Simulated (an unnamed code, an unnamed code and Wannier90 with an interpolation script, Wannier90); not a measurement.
# From a coarse GW mesh to bands everywhere: AlN (P6_3mc)

Aim: the G0W0 bands of AlN (P6_3mc) along the symmetry lines, with the gap off the mesh.

Main program and level: unnamed code; LDA, Wannier functions and G0W0, plane waves, PAW.

The database entry behind the starting cell differs from later determinations by our own check (inner coordinate u about 0.002 short), so it need not match the best structure at ambient conditions.

### Step 1. The starting structure

The structure is hexagonal, space group P6_3mc (No. 186). Conventional cell: a = 3.113 Å, b = 3.113 Å, c = 4.981 Å, α = 90.00°, β = 90.00°, γ = 120.00°. Al has 4 N at 1.89 Å nearest. N has 4 Al at 1.89 Å nearest. Farther neighbours and most contacts between anions are not listed.

Coordinates:

```cif
data_structure
_symmetry_space_group_name_H-M 'P 1'
_symmetry_Int_Tables_number 1
_cell_length_a 3.1130
_cell_length_b 3.1130
_cell_length_c 4.9810
_cell_angle_alpha 90.000
_cell_angle_beta 90.000
_cell_angle_gamma 120.000
_cell_volume 41.80
loop_
_atom_site_label
_atom_site_type_symbol
_atom_site_fract_x
_atom_site_fract_y
_atom_site_fract_z
_atom_site_occupancy
Al1 Al 0.33333 0.66667 0.00000 1
Al2 Al 0.66667 0.33333 0.50000 1
N3 N 0.33333 0.66667 0.38000 1
N4 N 0.66667 0.33333 0.88000 1
```

The cell and positions come from the Crystallography Open Database and are kept as given unless a step says otherwise. The default PAW set here is soft_2. Its files were made with PBE.

### Step 2. LDA bands

Levels along a band path, at the cheap level, show where the edges lie and whether the meshes to come will hold them.

This step: DFT, LDA, plane waves, PAW.

File input.yaml:

```yaml
crystal:
  lattice:
    - [3.113, 0.0, 0.0]
    - [-1.5565, 2.69593708, 0.0]
    - [0.0, 0.0, 4.981]
  atoms:
    - { symbol: Al, position: [0.33333333, 0.66666667, 0.0] }
    - { symbol: Al, position: [0.66666667, 0.33333333, 0.5] }
    - { symbol: "N", position: [0.33333333, 0.66666667, 0.38] }
    - { symbol: "N", position: [0.66666667, 0.33333333, 0.88] }
kpoints:
  mp_grid: { grid: [9, 9, 4] }
  band_path:
    path:
      - [[0.0, 0.0, 0.0], [0.5, 0.0, 0.0], [0.33333333, 0.33333333, 0.0], [0.0, 0.0, 0.0], [0.0, 0.0, 0.5], [0.5, 0.0, 0.5], [0.33333333, 0.33333333, 0.5], [0.0, 0.0, 0.5]]
      - [[0.5, 0.0, 0.5], [0.5, 0.0, 0.0]]
      - [[0.33333333, 0.33333333, 0.5], [0.33333333, 0.33333333, 0.0]]
    npoints: 10
hamiltonian:
  xc: lda
scf:
  occupations: { method: fermi_dirac, width: 0.02 }
  n_extra_bands: 30
output:
  eigenvalues: true
  fatbands: true
  write_density: true
  write_potential: true
  elf: true
  volumetric_format: npy
```

Command:

```console
> dft run input.yaml --threads 8 --pin off --max-ram 18432MiB --backend cpu --events-out ev --progress --plain --runs-dir out
```

Numbers of over 12 decimals in the logs are rounded to 6 here.

The log of the run:

```text
scf.n_extra_bands = 30 over 8 filled bands (N_el = 16.0): the run solves 38 bands
Engine: dft, aarch64-unknown-linux-gnu
Pseudopotentials: kind: paw
Pseudopotential: Al, paw, valence charge 3, recommended cutoff 420 eV (normal), Al.paw
Pseudopotential: N, paw, valence charge 5, recommended cutoff 420 eV (normal), N.paw
Functional definition: SPW92
  exchange = slater_x
  correlation = pw_c
Crystal: 4 atoms, lattice volume = 41.803 Å³
Basis set: ecut = 420 eV, 809 PW (Γ)
Bands: 38, of which v1, the nominal top of the filled ones, is band 8 counted from 1 (7 counted from 0)
Symmetry: 12 space group operations
Space group: P63mc (ITA 186), of the structure as read, at distance tolerance 3.5e-5 Å
k-points: 36 of 324 (time reversal used)
Non-local potential: Al, projectors of the file, l = 0: 2, l = 1: 2, l = 2: 1
Non-local potential: N, projectors of the file, l = 0: 2, l = 1: 2, l = 2: 1
PAW form: soft (Blöchl's): semilocal exchange-correlation on the pseudo side does not see the compensation charge
PAW frozen core: Al, regenerated for the run's functional, and the local potential with it (the file was generated under x = pbe(κ = 0.804, μ = 0.219515), c = pbe(β = 0.066725))
PAW frozen core: N, regenerated for the run's functional, and the local potential with it (the file was generated under x = pbe(κ = 0.804, μ = 0.219515), c = pbe(β = 0.066725))
PAW one-centre angular grid: Al, 110 points (default); XC on 64 Gauss nodes
PAW one-centre angular grid: N, 110 points (default); XC on 64 Gauss nodes
Initial density: superposition of atomic densities (neutral atoms: chi_scale 0, normalization atom), corrected by the library's trained network
Initial wavefunctions: pseudopotential atomic-orbital guess
Functional: x = slater, c = lda
SCF iter   1: F=—  HF=-1779.711852 eV  |F-HF|=—  |Δ(HF+E_count)|=         —  Δρ=9.32e-3  dr2=4.18e-2  ethr=1.77e-3  ⟨swp⟩=5.7  Hψ=6659  notcnv=0  defer=267
preconditioner: auto → none  [insulator: Δε(μ)=4.162 eV  Ē_g=27.644 eV  σ=0.020 eV  W_gap=1.00  n_scr=2 (ndim 8)  ℏωp=23.0 eV  f_vac=0.000  D(μ)=0.00/eV (n_scr^D=0)  ε∞_Penn≈1.7]
SCF iter   2: F=—  HF=-1779.701284 eV  |F-HF|=—  |Δ(HF+E_count)|=   1.06e-2  Δρ=4.05e-3  dr2=7.80e-3  ethr=2.61e-4  ⟨swp⟩=1.3  Hψ=1672  notcnv=0  defer=562
SCF iter   3: F=—  HF=-1779.698818 eV  |F-HF|=—  |Δ(HF+E_count)|=   2.47e-3  Δρ=2.72e-4  dr2=1.56e-5  ethr=4.87e-5  ⟨swp⟩=2.8  Hψ=1028  notcnv=0  defer=822
SCF iter   4: F=—  HF=-1779.698816 eV  |F-HF|=—  |Δ(HF+E_count)|=   2.53e-6  Δρ=1.38e-5  dr2=2.68e-8  ethr=9.76e-8  ⟨swp⟩=2.1  Hψ=661  notcnv=0  defer=822
iter 5 did not close the SCF: its close was put off for the readings that it lacked (scf_convergence_deferred on its scf_iter line)
SCF iter   5: F=-1779.698816 eV  HF=-1779.698816 eV  |F-HF|=5.43e-10  |Δ(HF+E_count)|=   3.24e-9  Δρ=2.88e-6  dr2=1.63e-9  ethr=1.67e-10  ⟨swp⟩=2.0  Hψ=792  notcnv=0  defer=822
SCF iter   6: F=-1779.698816 eV  HF=-1779.698816 eV  |F-HF|=6.48e-11  |Δ(HF+E_count)|=  1.50e-10  Δρ=5.81e-7  dr2=9.43e-11  ethr=1.02e-11  ⟨swp⟩=7.5  Hψ=8191  notcnv=0
SCF 1 converged in 6 iterations: F = -1779.698816 eV  dr2 = 9.43e-11
[...]
NSCF: frozen V_eff on 93 k-points
SCF converged after 6 iterations
Free energy (F): -1779.698816 eV
Harris-Foulkes:  -1779.698816 eV  (|F-HF|=6.48e-11)
Internal energy: -1779.698816 eV  (E = F + TS)
E sigma→0 (E₀):  -1779.698816 eV
Fermi energy:    8.943186 eV
--- Per-component energies (eV) ---
  E_band       = 26.247888
  E_kinetic    = 317.466500
  E_local      = -449.498973  (includes V_loc(G=0)·N_el)
  E_nonlocal   = 114.807156
  E_hartree    = 153.837617
  E_xc         = -201.051880
  E_vxc        = -215.004675  (∫ρ·V_xc dr)
  E_paw        = -1123.867668  (= ΣΔE_a)
  E_vpaw       = -49.197516  (= ΣTr[D̂ρ^β])
  E_aug_tail   = 0.000181  (compensation charges beyond the density's cutoff)
  E_ewald      = -591.663271
  E_core_change = 0.271521  (= ΣΔE_core)
  E_smearing   = -0.000000  (= −TS)
  E_closure    = 0.000000  (closes the sum)
  Σ components = -1779.698816   (vs F -1779.698816, Δ=0.00e0)
--- Band table (eV; the first three rows and the last of 36) ---
  k-point 0: bands = [... 4 lower, 5.9892, 6.6438, 6.6438, 6.8221, 11.0611, 13.3785, 17.2992, 17.7988, ... 26 higher]
  k-point 1: bands = [... 4 lower, 6.0803, 6.0803, 6.5429, 6.5429, 11.9913, 13.5106, 16.9639, 17.7703, ... 26 higher]
  k-point 2: bands = [... 4 lower, 6.3066, 6.3066, 6.3066, 6.3066, 13.2437, 13.2437, 16.9974, 16.9974, ... 26 higher]
  k-point 35: bands = [... 4 lower, 2.9623, 2.9623, 6.0367, 6.0367, 14.1282, 14.1282, 14.5694, 14.5694, ... 26 higher]
```

Run time: 2.2 s. Hardware: 8 threads of Arm Neoverse V1, shared host; peak memory 0.39 GiB.

Reading the cycles: dr2 is the Hartree energy of the density residual (eV), the measure of convergence; HF is the Harris–Foulkes estimate of the energy, which meets the free energy F at convergence.

This step gave:

```yaml
filled_bands: 8
gap: 4.239 eV
valence_top_at: Γ
conduction_bottom_at: Γ
least_direct_gap: 4.239 eV
```

The gap is direct, at Γ.

Electrostatic potential energy in the ac plane at fractional y = 0.333, with atoms of Al and N within 0.2 Å of it. With pseudopotentials it is smooth inside the atoms' cores, unlike the true potential.

Ten even steps from '0' (-39 eV) to '9' (10 eV):
```
8877788862001589
8888889730000269
9988899720000169
9999999830000279
9999999962001589
9999999986556899
9999999998888999
9999999987777889
9999999876666678
9999998766666568
8999997667887657
8999987667998656
8999987667998656
8999997667887667
9999998765666568
9999999876556678
9999999987777889
9999999998888999
9999999999999999
9999999999999999
9999999999999999
9888899999999999
8877889999999999
8777788999999999
8777788987556899
```
Columns run along a (3.1 Å; values clipped at the 3rd and 97th percentile), rows up along c (5.0 Å). Atoms in or near the plane, at fractional coordinates: Al at (0.67, 0.50), N at (0.67, 0.88).

ELF in the ac plane at fractional y = 0.333, with atoms of Al and N within 0.2 Å of it. It is the smooth field of the valence electrons, not physical close to the nuclei.

Values, 22 rows by 16 columns, each cell a mean:
```
0.73 0.47 0.20 0.16 0.35 0.66 0.80 0.85 0.83 0.74 0.60 0.57 0.70 0.81 0.85 0.82
0.73 0.48 0.22 0.18 0.37 0.67 0.81 0.84 0.80 0.57 0.24 0.18 0.46 0.75 0.84 0.82
0.69 0.44 0.21 0.17 0.34 0.62 0.78 0.82 0.77 0.50 0.17 0.11 0.38 0.72 0.82 0.80
0.61 0.36 0.17 0.14 0.27 0.53 0.72 0.79 0.79 0.67 0.48 0.44 0.61 0.76 0.80 0.75
0.49 0.26 0.12 0.11 0.20 0.42 0.62 0.75 0.81 0.81 0.79 0.78 0.81 0.82 0.78 0.67
0.34 0.16 0.08 0.08 0.13 0.28 0.49 0.68 0.79 0.85 0.87 0.87 0.86 0.82 0.72 0.56
0.20 0.11 0.07 0.07 0.09 0.17 0.32 0.53 0.71 0.82 0.86 0.87 0.84 0.76 0.60 0.38
0.15 0.12 0.11 0.11 0.12 0.14 0.19 0.28 0.42 0.53 0.58 0.59 0.56 0.46 0.32 0.21
0.22 0.25 0.27 0.27 0.26 0.23 0.19 0.14 0.10 0.08 0.07 0.07 0.08 0.09 0.12 0.17
0.42 0.47 0.49 0.49 0.48 0.44 0.34 0.16 0.03 0.02 0.02 0.03 0.02 0.01 0.09 0.28
0.63 0.65 0.65 0.64 0.65 0.63 0.54 0.29 0.06 0.03 0.04 0.05 0.03 0.01 0.17 0.49
0.72 0.73 0.72 0.72 0.72 0.72 0.66 0.44 0.13 0.02 0.03 0.04 0.01 0.03 0.31 0.64
0.73 0.74 0.73 0.73 0.73 0.73 0.68 0.53 0.25 0.05 0.02 0.02 0.02 0.12 0.44 0.67
0.69 0.71 0.71 0.71 0.71 0.69 0.64 0.53 0.32 0.13 0.04 0.03 0.06 0.22 0.47 0.63
0.61 0.65 0.66 0.66 0.65 0.62 0.55 0.44 0.30 0.17 0.09 0.08 0.13 0.24 0.40 0.53
0.49 0.55 0.59 0.59 0.57 0.51 0.42 0.31 0.21 0.14 0.10 0.09 0.11 0.17 0.26 0.38
0.34 0.43 0.49 0.50 0.46 0.37 0.27 0.18 0.12 0.09 0.08 0.07 0.08 0.11 0.15 0.23
0.20 0.28 0.35 0.36 0.31 0.24 0.17 0.12 0.10 0.09 0.09 0.09 0.09 0.10 0.11 0.14
0.16 0.18 0.20 0.21 0.19 0.17 0.16 0.16 0.18 0.21 0.23 0.23 0.22 0.19 0.17 0.15
0.22 0.16 0.12 0.12 0.14 0.19 0.27 0.35 0.42 0.47 0.50 0.50 0.48 0.44 0.38 0.29
0.41 0.23 0.12 0.10 0.18 0.34 0.52 0.62 0.68 0.70 0.71 0.71 0.71 0.69 0.65 0.56
0.63 0.37 0.15 0.13 0.27 0.55 0.72 0.79 0.81 0.80 0.78 0.78 0.79 0.81 0.80 0.75
```
Columns run along a (3.1 Å), rows up along c (5.0 Å). Atoms in or near the plane, at fractional coordinates: Al at (0.67, 0.50), N at (0.67, 0.88).

### Step 3. Overlaps and projections on 9×9×4

This step: overlaps and projections of LDA states for Wannier90, plane waves, PAW.

input.yaml, the sections that differ from step 2:

```yaml
kpoints:
  mp_grid: { grid: [9, 9, 4] }
scf:
  occupations: { method: fixed }
  n_extra_bands: 30
output:
  wannier:
    kmesh: [9, 9, 4]
    projections:
      - { species: Al, l: s, shell: 3 }
      - { species: Al, l: p, shell: 3 }
      - { species: "N", l: p, shell: 2 }
    minimise: false
    seedname: w
    disentanglement: { window: [0.66, 23.61], frozen_window: [0.66, 14.06] }
# crystal, hamiltonian: as in step 2
```

The log of the run:

```text
[...]
Crystal: 4 atoms, lattice volume = 41.803 Å³
Basis set: ecut = 420 eV, 809 PW (Γ)
Bands: 38, of which v1, the nominal top of the filled ones, is band 8 counted from 1 (7 counted from 0)
Symmetry: 12 space group operations
[...]
k-points: 36 of 324 (time reversal used)
[...]
--- Band table (eV; the first three rows and the last of 36) ---
  k-point 0: bands = [... 4 lower, 5.9892, 6.6438, 6.6438, 6.8221, 11.0611, 13.3785, 17.2992, 17.7988, ... 26 higher]
  k-point 1: bands = [... 4 lower, 6.0803, 6.0803, 6.5429, 6.5429, 11.9913, 13.5106, 16.9639, 17.7703, ... 26 higher]
  k-point 2: bands = [... 4 lower, 6.3066, 6.3066, 6.3066, 6.3066, 13.2437, 13.2437, 16.9974, 16.9974, ... 26 higher]
  k-point 35: bands = [... 4 lower, 2.9623, 2.9623, 6.0367, 6.0367, 14.1282, 14.1282, 14.5694, 14.5694, ... 26 higher]
[key lines of the parts left out:]
SCF converged after 6 iterations
Free energy (F): -1779.698816 eV
Fermi energy:    6.822085 eV
```

Wall time 2 s (8 threads); peak memory 0.45 GiB.

[end of part 1 of 3]

[Paths, hosts, dates, memory and timing lines, banners, echoed tables and standing remarks are left out of the program output.]

[Logs are printed without paths, hosts, clocks, repeated set-up lines and the standing remarks that a program may print on its own settings, such as how far it seeks lower states.]

[Runs of the session that timed out or met a known fault of the program may be left out.]

[Hosts, paths, dates, database ids (printed as entryN), source tags and the programs' standing remarks are cut or masked in the printed files.]
